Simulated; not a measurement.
# AlN/LiF: band offsets and transmission through a thin layer, part 3 of 5

Aim: the band alignment of AlN/LiF and what a thin layer of the second crystal passes. The lead is AlN rock salt(001) and the layer set into it LiF rock salt(001), on a common net of side 2.878 Å (+0.0 % and +0.0 % against typed lattice constants near PBE's). Layer spacings come from each crystal relaxed along the normal on that net, and the joins take the mean spacing. The first steps treat the bulk crystals alone. r2SCAN has lattice constants of its own, so the true strain differs.

r2SCAN DFT, plane waves, PAW files (the session's first sound run).

So far. Step 5 (Band edges, crystal LiF rock salt(001)): The searched edges give 10.0 eV, as on the mesh. Step 6 (T(E) of the stack, stack AlN 9 / LiF 2, barrier …): At the listed wavevectors the lead's channels close after +0.04 eV and open again at +5.43 eV (grid energies). At +5.63 eV, 0.2 eV over the upper of these grid energies, the mean transmission is 0.016, and at -0.16 eV it is 6.0e-4. In the worse lead the potential repeats within 0.1 meV, which the program lets pass.

The structure was built from a prototype and need not be the compound's stable phase.

## Step 7: Transmission through the layer, stack AlN 9 / LiF 4, barrier thickness 7.9 Å

Level of this step: r2SCAN DFT, plane waves, PAW files; ballistic transmission by layer matching, the first crystal as both leads.

System of this step: AlN (9) / LiF (4). The cell holds 26 atoms: 9 N, 9 Al, 4 F and 4 Li. Its edges and angles: a = 2.878 Å, b = 2.878 Å, c = 26.017 Å, α = 86.8°, β = 86.8°, γ = 90.0°. Regions: 0: AlN, 18 atoms (9 N and 9 Al); 1: LiF, 8 atoms (4 F and 4 Li). The structure's axis is c.

A thicker layer on the same net, with the same lead.

Contents of input.yaml:

```yaml
crystal:
  lattice:
    - [2.878, 0.0, 0.0]
    - [0.0, 2.878, 0.0]
    - [1.439, 1.439, 25.9374222023]
  atoms:
    - { symbol: "N", position: [0.0, 0.0, 0.0] }
    - { symbol: Al, position: [0.5, 0.5, 0.0] }
    - { symbol: "N", position: [0.4613185872, 0.4613185872, 0.0773628255] }
    - { symbol: Al, position: [-0.0386814128, -0.0386814128, 0.0773628255] }
    - { symbol: "N", position: [-0.0773628255, -0.0773628255, 0.154725651] }
    - { symbol: Al, position: [0.4226371745, 0.4226371745, 0.154725651] }
    - { symbol: "N", position: [0.3839557617, 0.3839557617, 0.2320884765] }
    - { symbol: Al, position: [-0.1160442383, -0.1160442383, 0.2320884765] }
    - { symbol: "N", position: [-0.154725651, -0.154725651, 0.3094513021] }
    - { symbol: Al, position: [0.345274349, 0.345274349, 0.3094513021] }
    - { symbol: "N", position: [0.3065929362, 0.3065929362, 0.3868141276] }
    - { symbol: Al, position: [-0.1934070638, -0.1934070638, 0.3868141276] }
    - { symbol: "N", position: [-0.2320884765, -0.2320884765, 0.4641769531] }
    - { symbol: Al, position: [0.2679115235, 0.2679115235, 0.4641769531] }
    - { symbol: "N", position: [0.2292301107, 0.2292301107, 0.5415397786] }
    - { symbol: Al, position: [-0.2707698893, -0.2707698893, 0.5415397786] }
    - { symbol: "N", position: [-0.3094513021, -0.3094513021, 0.6189026041] }
    - { symbol: Al, position: [0.1905486979, 0.1905486979, 0.6189026041] }
    - { symbol: F, position: [0.1522245809, 0.1522245809, 0.6955508382] }
    - { symbol: Li, position: [-0.3477754191, -0.3477754191, 0.6955508382] }
    - { symbol: F, position: [-0.3857422404, -0.3857422404, 0.7714844808] }
    - { symbol: Li, position: [0.1142577596, 0.1142577596, 0.7714844808] }
    - { symbol: F, position: [0.0762909383, 0.0762909383, 0.8474181234] }
    - { symbol: Li, position: [-0.4237090617, -0.4237090617, 0.8474181234] }
    - { symbol: F, position: [-0.461675883, -0.461675883, 0.9233517659] }
    - { symbol: Li, position: [0.038324117, 0.038324117, 0.9233517659] }
kpoints:
  mp_grid: { grid: [8, 8, 1] }
scf:
  occupations: { method: fixed }
  max_iter: 120
hamiltonian:
  xc: r2scan
output:
  eigenvalues: true
  transmission:
    leads: [[8, 10]]
    kpoints: [[0.0, 0.0]]
    e_range: [-1.5, 7.3]
    de: 0.11
  write_potential: true
  write_density: true
  volumetric_format: npy
  elf: true
```

The run is started by

```
$ dft run input.yaml --threads 4 --pin off --max-ram 10240MiB --backend cpu --events-out ev --progress --plain --runs-dir out
```

Numbers of over 12 decimals in the logs are rounded to 6 here.

The log of the run:

```text
[...]
Crystal: 26 atoms, lattice volume = 214.837 Å³
Basis set: ecut = 500 eV, 5475 PW (Γ), exchange–correlation on 96×96×768 points (64 copies of the dense FFT grid, shifted against one another)
Bands: 82, of which v1, the nominal top of the filled ones, is band 56 counted from 1 (55 counted from 0)
Symmetry: 4 space group operations
k-points: 21 of 64
[...]
SCF iter   1: F=—  HF=-12424.432581 eV  |F-HF|=—  |Δ(HF+E_count)|=         —  Δρ=7.61e-3  dr2=2.14e-1  dr2_τ=1.58e0  ethr=1.77e-3  ⟨swp⟩=5.5  Hψ=6567  notcnv=0  defer=487
[...]
SCF iter   9: F=-12425.731590 eV  HF=-12425.731590 eV  |F-HF|=7.66e-10  |Δ(HF+E_count)|=   2.44e-8  Δρ=2.23e-6  dr2=6.78e-9  dr2_τ=7.96e-10  ethr=8.93e-11  ⟨swp⟩=24.0  Hψ=13670  notcnv=0
SCF 1 converged in 9 iterations: F = -12425.731590 eV  dr2 = 6.78e-9
[...]
transmission: 11 of 36 steps passed
transmission: 19 of 36 steps passed
[...]
transmission: 36 of 36 steps passed
SCF converged after 9 iterations
Free energy (F): -12425.731590 eV
[...]
Internal energy: -12425.731590 eV  (E = F + TS)
E sigma→0 (E₀):  -12425.731590 eV
Fermi energy:    9.609084 eV
[...]
--- Band table (eV; the first three rows and the last of 21) ---
  k-point 0: bands = [... 52 lower, 9.3488, 9.3488, 9.6091, 9.6091, 13.8157, 14.8661, 15.1677, 15.6862, ... 22 higher]
  k-point 1: bands = [... 52 lower, 9.2816, 9.3220, 9.3532, 9.5576, 14.0760, 15.1035, 15.5835, 16.0115, ... 22 higher]
  k-point 2: bands = [... 52 lower, 8.9118, 8.9473, 9.2077, 9.3737, 14.6342, 15.2841, 16.2626, 16.4071, ... 22 higher]
  k-point 20: bands = [... 52 lower, 6.7267, 6.7268, 7.2900, 7.3056, 14.9380, 15.0895, 15.4381, 15.9251, ... 22 higher]
--- Transmission ---
  basis      : 89 plane waves across, 36 finite elements along
  points     : 1, as listed
[...]
channels       : 0.000000e0 a spin
[...]
slowest decay  : 0.3543 /Å at (0.0000, 0.0000)
  junction   : crystal 0 to crystal 0, 8.33 to 32.26 Å
    transmission   : 0.000000e0 a spin
[...]
```

Wall time 20 s (4 threads of Arm Neoverse V2, shared host); peak memory 1.4 GiB.

Numbers from this step:

```
free energy       : -12425.7316 eV
Fermi energy      : 9.609 eV
gap on the k-mesh : 4.207 eV
```

One spin. Transmission, mean over the listed wavevectors against energy, zero at the highest filled level on the SCF mesh:

```tsv
energy (eV)	transmission, mean over the listed wavevectors
-1.50	9.2e-7
-1.28	1.0e-6
-1.06	1.1e-6
-0.84	1.1e-6
-0.51	1.0e-6
-0.29	7.3e-7
-0.07	1.9e-7
0.04	4.4e-14
0.15	0
0.37	0
0.59	0
0.92	0
1.14	0
1.36	0
1.58	0
1.80	0
2.02	0
2.35	0
2.57	0
2.79	0
3.01	0
3.23	0
3.45	0
3.78	0
4.00	0
4.22	0
4.44	0
4.66	0
4.88	0
5.21	0
5.43	0.00521
5.65	0.0224
5.87	0.0727
6.09	0.611
6.20	0.860
6.31	0.323
6.64	0.727
6.86	0.986
6.97	0.992
7.08	0.922
7.30	0.701
```

Valence density in the ca plane at fractional y = 0.038, with atoms of N and F and Li within 0.2 Å of it. It is the smooth field of the valence electrons, not physical close to the nuclei.

Values in units of 1e0 e/Å³, 5 rows by 16 columns, each cell a mean:
```
0.2 0.2 0.4 0.6 0.2 0.3 0.2 0.3 0.2 0.4 0.1 0.1 0.7 1.5 0.4 0.8
0.2 0.2 0.4 0.6 0.2 0.2 0.3 0.4 0.1 0.1 0.1 0.1 0.1 0.1 0.1 0.1
0.3 0.6 0.3 0.3 0.4 0.6 0.2 0.3 0.2 0.3 0.1 0.1 0.1 0.1 0.1 0.1
0.4 0.7 0.2 0.2 0.7 1.4 0.3 0.1 1.1 2.7 0.3 0.8 1.0 1.7 0.2 0.2
0.3 0.4 0.3 0.3 0.5 0.9 0.2 0.1 1.1 3.3 0.7 2.2 2.9 5.8 1.5 2.9
```
Columns run along c (16.0 Å, from fractional 0.35 to 0.96 of the cell), rows up along a (2.9 Å). Atoms in or near the plane, at fractional coordinates: F at (0.85, 0.08), Li at (0.92, 0.04).

Electrostatic potential energy in the ca plane at fractional y = 0.038, with atoms of N and F and Li within 0.2 Å of it. With pseudopotentials it is smooth inside the atoms' cores, unlike the true potential.

Ten even steps from '0' (-27 eV) to '9' (11 eV), each cell a mean:
```
56899989998889987789998999866899425996337970
55799889987679999999999999999999999998789997
66899889997779999999999999999999999999999999
88999878998889998899999999999999999999999999
89997657898789976568998999988999999999999999
88997556897359865557851499755799647998779998
89997556897459855656820079511587001885237982
77999778999889965557951389622587000784016950
```
Columns run along c (16.0 Å, from fractional 0.39 to 1.00 of the cell; values clipped at the 3rd and 97th percentile), rows up along a (2.9 Å). Atoms in or near the plane, at fractional coordinates: F at (0.85, 0.08), Li at (0.92, 0.04).

ELF in the ca plane at fractional y = 0.038, with atoms of N and F and Li within 0.2 Å of it. It is the smooth field of the valence electrons, not physical close to the nuclei.

Ten even steps from '0' (0.01) to '9' (0.83), each cell a mean:
```
59960002798689610015899984122225898523686224
99731001589998410014899984100126898631222125
75311331258985225522699963255324898621332125
21002332124542147742268732588633687424786324
43112332112211147752123213699842243237998522
87411332136652147752123213799852000158999841
89841011479985236632378632699742232148999840
28970001799898411213699962378523687326998622
```
Columns run along c (16.0 Å, from fractional 0.00 to 0.61 of the cell), rows up along a (2.9 Å). Atoms in or near the plane, at fractional coordinates: N at (0.00, 0.00).

At the listed wavevectors the lead's channels close after +0.04 eV and open again at +5.43 eV (grid energies). At +5.63 eV, 0.2 eV over the upper of these grid energies, the mean transmission is 0.021, and at -0.16 eV it is 4.5e-7. In the worse lead the potential repeats within 0.1 meV, which the program lets pass.

## Step 8: Transmission through the layer, stack AlN 9 / LiF 6, barrier thickness 11.84 Å

System of this step: AlN (9) / LiF (6). The cell holds 30 atoms: 9 N, 9 Al, 6 F and 6 Li. Cell: a = 2.878 Å, b = 2.878 Å, c = 29.946 Å, α = 87.2°, β = 87.2°, γ = 90.0°. Regions: 0: AlN, 18 atoms (9 N and 9 Al); 1: LiF, 12 atoms (6 F and 6 Li). The structure's axis is c.

A thicker layer on the same net, with the same lead.

Contents of input.yaml:

```yaml
crystal:
  lattice:
    - [2.878, 0.0, 0.0]
    - [0.0, 2.878, 0.0]
    - [1.439, 1.439, 29.876468097]
  atoms:
    - { symbol: "N", position: [0.0, 0.0, 0.0] }
    - { symbol: Al, position: [0.5, 0.5, 0.0] }
    - { symbol: "N", position: [0.466418516, 0.466418516, 0.0671629679] }
    - { symbol: Al, position: [-0.033581484, -0.033581484, 0.0671629679] }
    - { symbol: "N", position: [-0.0671629679, -0.0671629679, 0.1343259358] }
    - { symbol: Al, position: [0.4328370321, 0.4328370321, 0.1343259358] }
    - { symbol: "N", position: [0.3992555481, 0.3992555481, 0.2014889037] }
    - { symbol: Al, position: [-0.1007444519, -0.1007444519, 0.2014889037] }
    - { symbol: "N", position: [-0.1343259358, -0.1343259358, 0.2686518716] }
    - { symbol: Al, position: [0.3656740642, 0.3656740642, 0.2686518716] }
    - { symbol: "N", position: [0.3320925802, 0.3320925802, 0.3358148396] }
    - { symbol: Al, position: [-0.1679074198, -0.1679074198, 0.3358148396] }
    - { symbol: "N", position: [-0.2014889037, -0.2014889037, 0.4029778075] }
    - { symbol: Al, position: [0.2985110963, 0.2985110963, 0.4029778075] }
    - { symbol: "N", position: [0.2649296123, 0.2649296123, 0.4701407754] }
    - { symbol: Al, position: [-0.2350703877, -0.2350703877, 0.4701407754] }
    - { symbol: "N", position: [-0.2686518716, -0.2686518716, 0.5373037433] }
    - { symbol: Al, position: [0.2313481284, 0.2313481284, 0.5373037433] }
    - { symbol: F, position: [0.1980768327, 0.1980768327, 0.6038463346] }
    - { symbol: Li, position: [-0.3019231673, -0.3019231673, 0.6038463346] }
    - { symbol: F, position: [-0.3348842747, -0.3348842747, 0.6697685494] }
    - { symbol: Li, position: [0.1651157253, 0.1651157253, 0.6697685494] }
    - { symbol: F, position: [0.1321546179, 0.1321546179, 0.7356907642] }
    - { symbol: Li, position: [-0.3678453821, -0.3678453821, 0.7356907642] }
    - { symbol: F, position: [-0.4008064895, -0.4008064895, 0.801612979] }
    - { symbol: Li, position: [0.0991935105, 0.0991935105, 0.801612979] }
    - { symbol: F, position: [0.0662324031, 0.0662324031, 0.8675351938] }
    - { symbol: Li, position: [-0.4337675969, -0.4337675969, 0.8675351938] }
    - { symbol: F, position: [-0.4667287043, -0.4667287043, 0.9334574086] }
    - { symbol: Li, position: [0.0332712957, 0.0332712957, 0.9334574086] }
kpoints:
  mp_grid: { grid: [8, 8, 1] }
scf:
  occupations: { method: fixed }
  max_iter: 120
hamiltonian:
  xc: r2scan
output:
  eigenvalues: true
  transmission:
    leads: [[8, 10]]
    kpoints: [[0.0, 0.0]]
    e_range: [-1.5, 7.3]
    de: 0.11
  write_potential: true
  write_density: true
  volumetric_format: npy
```

The log of the run:

```text
[...]
Crystal: 30 atoms, lattice volume = 247.463 Å³
Basis set: ecut = 500 eV, 6353 PW (Γ), exchange–correlation on 96×96×900 points (64 copies of the dense FFT grid, shifted against one another)
Bands: 96, of which v1, the nominal top of the filled ones, is band 66 counted from 1 (65 counted from 0)
Symmetry: 4 space group operations
k-points: 21 of 64
[...]
k-point 20: bands = [... 62 lower, 6.3411, 6.3411, 6.9044, 6.9200, 14.5524, 14.7038, 15.0525, 15.5395, ... 26 higher]
--- Transmission ---
  basis      : 89 plane waves across, 41 finite elements along
  points     : 1, as listed
[...]
channels       : 0.000000e0 a spin
[...]
slowest decay  : 0.3496 /Å at (0.0000, 0.0000)
  junction   : crystal 0 to crystal 0, 8.33 to 36.20 Å
    transmission   : 0.000000e0 a spin
[...]
[key lines of the parts left out:]
SCF converged after 9 iterations
Free energy (F): -14462.384067 eV
Fermi energy:    9.223484 eV
```

It took 28 s on 4 threads; peak memory 1.7 GiB.

One spin. The transmission, mean over the listed wavevectors by energy, zero at the highest filled level on the SCF mesh:

```tsv
energy (eV)	transmission, mean over the listed wavevectors
-1.50	2.8e-10
-1.28	3.6e-10
-1.06	4.6e-10
-0.84	5.6e-10
-0.51	6.6e-10
-0.29	5.7e-10
-0.07	1.8e-10
0.04	0
0.15	0
0.37	0
0.59	0
0.92	0
1.14	0
1.36	0
1.58	0
1.80	0
2.02	0
2.35	0
2.57	0
2.79	0
3.01	0
3.23	0
3.45	0
3.78	0
4.00	0
4.22	0
4.44	0
4.66	0
4.88	0
5.21	0
5.43	0.649
5.65	0.0379
5.87	0.0620
6.09	0.447
6.20	0.922
6.31	0.308
6.64	0.839
6.75	0.990
6.86	0.966
7.08	0.709
7.30	0.556
```

At the listed wavevectors the lead's channels close after +0.04 eV and open again at +5.43 eV (grid energies). At +5.63 eV, 0.2 eV over the upper of these grid energies, the mean transmission is 0.042, and at -0.16 eV it is 3.9e-10. In the worse lead the potential repeats within 0.1 meV, which the program lets pass.

## Step 9: T(E) of the stack, stack AlN 9 / LiF 8, barrier thickness 15.77 Å

System of this step: AlN (9) / LiF (8). The cell holds 34 atoms: 9 N, 9 Al, 8 F and 8 Li. Cell: a = 2.878 Å, b = 2.878 Å, c = 33.877 Å, α = 87.6°, β = 87.6°, γ = 90.0°. Regions: 0: AlN, 18 atoms (9 N and 9 Al); 1: LiF, 16 atoms (8 F and 8 Li). The structure's axis is c.

A thicker layer on the same net, with the same lead.

Contents of input.yaml:

```yaml
crystal:
  lattice:
    - [2.878, 0.0, 0.0]
    - [0.0, 2.878, 0.0]
    - [1.439, 1.439, 33.8155139917]
  atoms:
    - { symbol: "N", position: [0.0, 0.0, 0.0] }
    - { symbol: Al, position: [0.5, 0.5, 0.0] }
    - { symbol: "N", position: [0.4703303006, 0.4703303006, 0.0593393987] }
    - { symbol: Al, position: [-0.0296696994, -0.0296696994, 0.0593393987] }
    - { symbol: "N", position: [-0.0593393987, -0.0593393987, 0.1186787975] }
    - { symbol: Al, position: [0.4406606013, 0.4406606013, 0.1186787975] }
    - { symbol: "N", position: [0.4109909019, 0.4109909019, 0.1780181962] }
    - { symbol: Al, position: [-0.0890090981, -0.0890090981, 0.1780181962] }
    - { symbol: "N", position: [-0.1186787975, -0.1186787975, 0.2373575949] }
    - { symbol: Al, position: [0.3813212025, 0.3813212025, 0.2373575949] }
    - { symbol: "N", position: [0.3516515032, 0.3516515032, 0.2966969937] }
    - { symbol: Al, position: [-0.1483484968, -0.1483484968, 0.2966969937] }
    - { symbol: "N", position: [-0.1780181962, -0.1780181962, 0.3560363924] }
    - { symbol: Al, position: [0.3219818038, 0.3219818038, 0.3560363924] }
    - { symbol: "N", position: [0.2923121044, 0.2923121044, 0.4153757911] }
    - { symbol: Al, position: [-0.2076878956, -0.2076878956, 0.4153757911] }
    - { symbol: "N", position: [-0.2373575949, -0.2373575949, 0.4747151899] }
    - { symbol: Al, position: [0.2626424051, 0.2626424051, 0.4747151899] }
    - { symbol: F, position: [0.2332467613, 0.2332467613, 0.5335064774] }
    - { symbol: Li, position: [-0.2667532387, -0.2667532387, 0.5335064774] }
    - { symbol: F, position: [-0.2958748269, -0.2958748269, 0.5917496539] }
    - { symbol: Li, position: [0.2041251731, 0.2041251731, 0.5917496539] }
    - { symbol: F, position: [0.1750035849, 0.1750035849, 0.6499928303] }
    - { symbol: Li, position: [-0.3249964151, -0.3249964151, 0.6499928303] }
    - { symbol: F, position: [-0.3541180034, -0.3541180034, 0.7082360067] }
    - { symbol: Li, position: [0.1458819966, 0.1458819966, 0.7082360067] }
    - { symbol: F, position: [0.1167604084, 0.1167604084, 0.7664791831] }
    - { symbol: Li, position: [-0.3832395916, -0.3832395916, 0.7664791831] }
    - { symbol: F, position: [-0.4123611798, -0.4123611798, 0.8247223596] }
    - { symbol: Li, position: [0.0876388202, 0.0876388202, 0.8247223596] }
    - { symbol: F, position: [0.058517232, 0.058517232, 0.882965536] }
    - { symbol: Li, position: [-0.441482768, -0.441482768, 0.882965536] }
    - { symbol: F, position: [-0.4706043562, -0.4706043562, 0.9412087124] }
    - { symbol: Li, position: [0.0293956438, 0.0293956438, 0.9412087124] }
kpoints:
  mp_grid: { grid: [8, 8, 1] }
scf:
  occupations: { method: fixed }
  max_iter: 120
hamiltonian:
  xc: r2scan
output:
  eigenvalues: true
  dos: { projected: true, e_range: [-5, 7], de: 0.05 }
  transmission:
    leads: [[8, 10]]
    kpoints: [[0.0, 0.0]]
    e_range: [-1.5, 7.3]
    de: 0.11
  write_potential: true
  write_density: true
  volumetric_format: npy
checkpoint:
  write: b8.run
  compress: false
  write_wavefunctions: false
```

The log of the run:

```text
[...]
Crystal: 34 atoms, lattice volume = 280.090 Å³
Basis set: ecut = 500 eV, 7191 PW (Γ), exchange–correlation on 96×96×1000 points (64 copies of the dense FFT grid, shifted against one another)
Bands: 110, of which v1, the nominal top of the filled ones, is band 76 counted from 1 (75 counted from 0)
Symmetry: 4 space group operations
k-points: 21 of 64
[...]
k-point 20: bands = [... 72 lower, 6.0454, 6.0454, 6.6086, 6.6243, 14.2566, 14.4081, 14.7567, 15.2437, ... 30 higher]
--- Transmission ---
  basis      : 89 plane waves across, 46 finite elements along
  points     : 1, as listed
[...]
channels       : 0.000000e0 a spin
[...]
slowest decay  : 0.3443 /Å at (0.0000, 0.0000)
  junction   : crystal 0 to crystal 0, 8.33 to 40.14 Å
    transmission   : 0.000000e0 a spin
[...]
[key lines of the parts left out:]
SCF converged after 9 iterations
Free energy (F): -16499.036477 eV
Fermi energy:    8.927740 eV
```

Elapsed: 34 s, on 4 threads; peak memory 2 GiB.

At the listed wavevectors the lead's channels close after +0.04 eV and open again at +5.43 eV (grid energies). At +5.63 eV, 0.2 eV over the upper of these grid energies, the mean transmission is 0.17, and at -0.16 eV it is 3.3e-13. In the worse lead the potential repeats within 0.1 meV, which the program lets pass.

## Step 10: Comparing the runs

Times are for 4 threads of Arm Neoverse V2, shared host. Results by setting:

```tsv
no.	barrier thickness (Å)	potential step in the lower lead (meV)	time	memory (GiB)
1	3.96	0.1	14 s	1.1
2	7.9	0.1	20 s	1.4
3	11.84	0.1	28 s	1.7
4	15.77	0.1	34 s	2.0
```

The runs together. Transmission, mean over the listed wavevectors against energy, zero at the highest filled level on the SCF mesh:

```tsv
energy (eV)	3.96	7.9	11.84	15.77
-1.50	0.00329	9.2e-7	2.8e-10	8.9e-14
-1.17	0.00302	1.0e-6	4.1e-10	1.7e-13
-0.84	0.00252	1.1e-6	5.6e-10	2.9e-13
-0.40	0.00143	9.0e-7	6.4e-10	4.6e-13
-0.07	2.4e-4	1.9e-7	1.8e-10	1.7e-13
0.04	4.0e-6	4.4e-14	0	0
0.26	0	0	0	0
0.59	0	0	0	0
0.92	0	0	0	0
1.36	0	0	0	0
1.69	0	0	0	0
2.02	0	0	0	0
2.35	0	0	0	0
2.68	0	0	0	0
3.12	0	0	0	0
3.45	0	0	0	0
3.78	0	0	0	0
4.11	0	0	0	0
4.44	0	0	0	0
4.88	0	0	0	0
5.21	0	0	0	0
5.54	0.00786	0.0139	0.0593	0.287
5.87	0.0882	0.0727	0.0620	0.0619
6.20	0.824	0.860	0.922	0.969
6.64	0.648	0.727	0.839	0.948
6.97	0.936	0.992	0.840	0.681
7.30	0.988	0.701	0.556	0.657
```

## Step 11: Band offsets

This step: Band offsets by the line-up of averaged potentials, r2SCAN DFT, plane waves, PAW files.

The middles of both crystals in the thickest stack are taken as bulk-like. The averaged potential there ties each bulk run's band edges to one scale.

Contents of align.yaml:

```yaml
offset:
  left: { bulk: { run: AlN.run }, window: [6.512, 10.525], period: 2.0066 }
  right: { bulk: { run: LiF.run }, window: [23.466, 27.405], period: 1.9695 }
  interface: { run: b8.run, axis: 3 }
```

The run is started by

```
$ dft align-bands align.yaml -- --threads 4 --pin off
```

The log of the run:

```text
valence offset -6.372 eV, conduction offset -1.633 eV (right less left)
  left: levels by r2scan on the potential of r2scan; from 6.51 to 10.53 Å its average varies by 0.0001 eV and climbs by +0.0000; the bulk's density to 0.00 %
  right: levels by r2scan on the potential of r2scan; from 23.47 to 27.41 Å its average varies by 0.0004 eV and climbs by +0.0003; the bulk's density to 0.00 %
  line-up +1.7321 eV
```

It took 0.07 s on 4 threads.

Numbers from this step:

* valence-band offset: -6.372 eV
* conduction-band offset: -1.633 eV
* line-up of the mean potentials: 1.732 eV
* climb of the potential across the left window: 2.22e-5 eV
* climb of the potential across the right window: 2.99e-4 eV

The valence offset is -6.37 eV. Inside the windows the averaged potential varies by 4.0e-4 eV at most, within the program's limit of 0.03 eV. By hand: the valence edge lies +6.769 eV from the mean potential in the first crystal and -1.335 eV in the second, and the means differ by +1.732 eV across the join, so the offset is (-1.335) − (+6.769) + (+1.732) = -6.372 eV.

## Step 12: The alignment as a diagram

This step: Band alignment, r2SCAN DFT, plane waves, PAW files.

No new run: the edges on one scale.

The band alignment (eV, zero at the valence edge of the left side):

```tsv
	conduction bottom	valence top
AlN (r2SCAN)	5.30	0.00
LiF (r2SCAN)	3.67	-6.37
```

(Continued in part 4 of 5.)

[Logs are printed without paths, hosts, clocks, repeated set-up lines and the standing remarks that a program may print on its own settings, such as how far it seeks lower states.]

[Hosts, paths, dates, database ids (printed as entryN), source tags and the programs' standing remarks are cut or masked in the printed files.]
